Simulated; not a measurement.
# Charge state −2 of N_i (4-fold void) in AlN (F-43m), part 3 of 3

How does the lattice of AlN (F-43m) respond to N_i (4-fold void) at charge −2, and which states lie at the filling edge? The model is a cell of 54 host atoms with 1 N put in.

Plane-wave PAW DFT, r2SCAN, HSE06 and PBE0; relaxation and single points of a defect supercell at fixed charge in a uniform background.

So far. Step 4 (Single point on the relaxed structure): Under HSE06 at the first k-point of a 2×2×2 shifted mesh, the highest filled state is spin down, spread over 5 of 55 atoms, and the lowest empty one, 2.69 eV above it, is spin down, spread over 5 of 55 atoms.

## (4) Single point on the relaxed structure (continued)

Level of this step: plane-wave PAW DFT, HSE06; single point of a supercell at fixed charge in a uniform background; PAW set soft_1.

Valence density in the ac plane at fractional y = 0.917, through the centre, with atoms of N within 0.45 Å of it. It is the smooth field of the valence electrons, not physical close to the nuclei.

Values in e/Å³, 13 rows by 16 columns, each cell a mean:
```
0.2 0.2 0.1 0.1 0.1 0.1 0.2 0.1 0.1 0.1 0.1 0.2 0.2 0.1 0.1 0.1
0.1 0.1 0.1 0.1 0.1 0.1 0.1 0.1 0.1 0.1 0.1 0.1 0.1 0.1 0.1 0.1
0.2 0.1 0.1 0.1 0.1 0.1 0.1 0.1 0.1 0.1 0.1 0.1 0.1 0.1 0.1 0.1
0.3 0.2 0.1 0.1 0.2 0.2 0.2 0.1 0.1 0.2 0.2 0.2 0.2 0.1 0.1 0.2
0.2 0.2 0.1 0.1 0.1 0.2 0.2 0.2 0.1 0.1 0.2 0.2 0.2 0.1 0.1 0.1
0.1 0.1 0.1 0.1 0.1 0.1 0.1 0.1 0.1 0.1 0.1 0.1 0.1 0.1 0.1 0.1
0.1 0.1 0.1 0.1 0.1 0.1 0.1 0.1 0.1 0.1 0.1 0.1 0.1 0.1 0.1 0.1
0.2 0.2 0.2 0.2 0.2 0.2 0.2 0.1 0.1 0.2 0.2 0.2 0.2 0.1 0.1 0.2
0.2 0.3 0.7 1.3 0.9 0.3 0.2 0.1 0.1 0.1 0.2 0.2 0.2 0.1 0.1 0.2
0.1 0.2 0.7 2.7 3.1 1.0 0.2 0.1 0.1 0.1 0.1 0.2 0.2 0.1 0.1 0.1
0.1 0.1 0.2 0.9 2.1 1.1 0.2 0.1 0.1 0.1 0.1 0.1 0.1 0.1 0.1 0.1
0.2 0.1 0.1 0.2 0.3 0.4 0.2 0.1 0.1 0.2 0.2 0.2 0.2 0.1 0.1 0.2
0.3 0.2 0.1 0.1 0.1 0.2 0.2 0.1 0.1 0.1 0.2 0.2 0.2 0.1 0.1 0.2
```
Columns run along a (9.3 Å), rows up along c (9.3 Å). Atoms in or near the plane, at fractional coordinates: N at (0.25, 0.25).

## (5) Single point on the relaxed structure, PBE0

PBE0 on the same structure is run to see how far the result rests on the functional.

Contents of qm2_M1.hyb2/input.yaml:

```yaml
crystal:
  checkpoint: "../qm2_M1.hrelax.run"
  host: checkpoint
total_charge: -2
basis:
  ecutwfc: 420
  xc_grid: 2
hamiltonian:
  xc: pbe0
  pseudopotentials: { kind: paw, paw: { folder: soft_1 } }
kpoints:
  mp_grid: { grid: [2, 2, 2], shift: [0.5, 0.5, 0.5] }
magnetization:
  spin_polarized: true
  initial_magnetization: 1
  spin_locking: { lock_magnetization: hard }
scf:
  occupations: { method: fixed }
  max_iter: 60
output:
  forces: true
  charged_corrections:
    epsilon: 4.64
    static_epsilon: 8.51
    defect_position: [0.25, 0.916667, 0.25]
  eigenvalues: true
checkpoint:
  read: "../qm2_M1.hrelax.run"
  write: "../qm2_M1.hyb2.run"
  compress: false
  write_wavefunctions: false
  write_every: 100000
```

The run is started by

```
dft run input.yaml --threads 8 --pin off --max-ram 18841MiB --backend cpu --events-out ev --progress --plain --runs-dir out
```

Numbers of over 12 decimals in the logs are rounded to 6 here.

The log of the run:

```text
[...]
Warning: checkpoint.read: hamiltonian.xc differs: saved hse06, current pbe0; the SCF iterates under this deck's functional from the saved state
Warning: checkpoint.read: where the exact-exchange loop starts from the saved orbitals it accepts no state on its first cycle, because this run solves another Hamiltonian than the state is shown to have been converged in: a small first step does not show that [...]
[...]
Crystal: 55 atoms, lattice volume = 563.102 Å³
Basis set: ecut = 420 eV, 10969 PW (Γ), exchange–correlation on 128×128×128 points (8 copies of the dense FFT grid, shifted against one another)
Bands: 167, of which v1, the nominal top of the filled ones, is band 112 counted from 1 (111 counted from 0)
Symmetry: 1 space group operations
[...]
k-points: 4 of 8 (time reversal used)
[...]
Frozen-core exchange: fock
[...]
E sigma→0 (E₀):  -25330.935599 eV
Fermi energy:    7.645563 (↑ 7.580092, ↓ 7.645563) eV
[...]
--- Forces (eV/Å), atoms counted from 1 ---
  atom   1  Al     0.02456445     0.05831218     0.01720350
  atom   2  N     -0.06207310    -0.05853831    -0.08099540
  atom   3  Al    -0.00789168     0.06532729     0.05952099
  atom   4  N     -0.02690150    -0.01010869     0.00804371
  [... 11 atoms left out ...]
  atom  16  N     -0.07146938    -0.07308679    -0.09949406
  [... 2 atoms left out ...]
  atom  19  Al     0.06608131     0.06261474    -0.02658047
  atom  20  N      0.00827459     0.00848224     0.03013186
  atom  21  Al     0.02387583     0.01994762    -0.00874263
  [... 11 atoms left out ...]
  atom  33  Al     0.06389831    -0.00632888     0.05686219
  atom  34  N     -0.00950961    -0.02320042     0.00702650
  [... 20 atoms left out ...]
  atom  55  N     -0.05544069    -0.05382650    -0.00397078
  max |Σ_I F_I| component: 5.29e-5 eV/Å
[...]
E_corr1          = +2.170906  (monopole, q²α_M/2εL)
[...]
--- Band table (eV; the first three rows and the last of 8) ---
[...]
[... further k-points left out ...]
[key lines of the parts left out:]
Magnetization: 1.0000 μB (112.0000 up, 111.0000 down)
Free energy (F): -25330.935599 eV
```

Wall time 7.2 min (8 threads of Arm Neoverse V1, shared host); peak memory 8.1 GiB; 55 min of CPU time.

Under PBE0 at a 2×2×2 shifted mesh the largest force component on this structure is 0.10 eV/Å. Filled and empty levels lie 3.36 eV apart.

The largest moments in the atoms' spheres: N55 0.46, N16 0.13, N20 0.13, N10 0.00, N52 0.00, N12 0.00 μB.

## (6) Outcome

```
charge                                                                 : −2
total moment                                                           : 1.00 μB, locked in the input
energy gained in the first finished relaxation of this state as set up : 5.17 eV, from the start as set up
largest displacement from the places given at the start (HSE06)        : 0.24 Å, counted against the far atoms
neighbours of N55 (HSE06)                                              : Al 1.80, Al 1.81, Al 1.81, Al 1.81, N 2.25, N 2.27 Å
highest filled state at the first k-point                              : spin down, spread over 5 of 55 atoms
lowest empty state at the first k-point                                : 2.69 eV above it, spin down, spread over 5 of 55 atoms
largest moment in an atom's sphere                                     : 0.46 μB on N55, 0.0 Å from the centre
largest contact hyperfine coupling                                     : 46 MHz (14N, N16)
largest moment in an atom's sphere                                     : 0.46 μB on N55, 0.0 Å from the centre
```

At charge −2 the cell relaxes by 5.17 eV from its start (a figure that depends in part on that start) in its first finished relaxation; after the last one (HSE06) atoms stand up to 0.24 Å from the places given at the start; at the first k-point the highest filled state is spread over 5 of 55 atoms and the lowest empty one lies 2.69 eV above it. The energy fell by 5.166 eV from the randomly displaced start; against the sites as typed, N4 ends farthest off, by 0.24 Å, once the mean shift is taken out. What this leaves open: the structures are those of HSE06.

[Logs are printed without paths, hosts, clocks, repeated set-up lines and the standing remarks that a program may print on its own settings, such as how far it seeks lower states.]

[Hosts, paths, dates, database ids (printed as entryN), source tags and the programs' standing remarks are cut or masked in the printed files.]

[A defect's name tells the site on which it was built; relaxed atoms can leave that site.]

[For some hosts the program warned that the k-mesh of the response run may be too coarse for force constants and the static dielectric constant; such warnings are not shown here.]
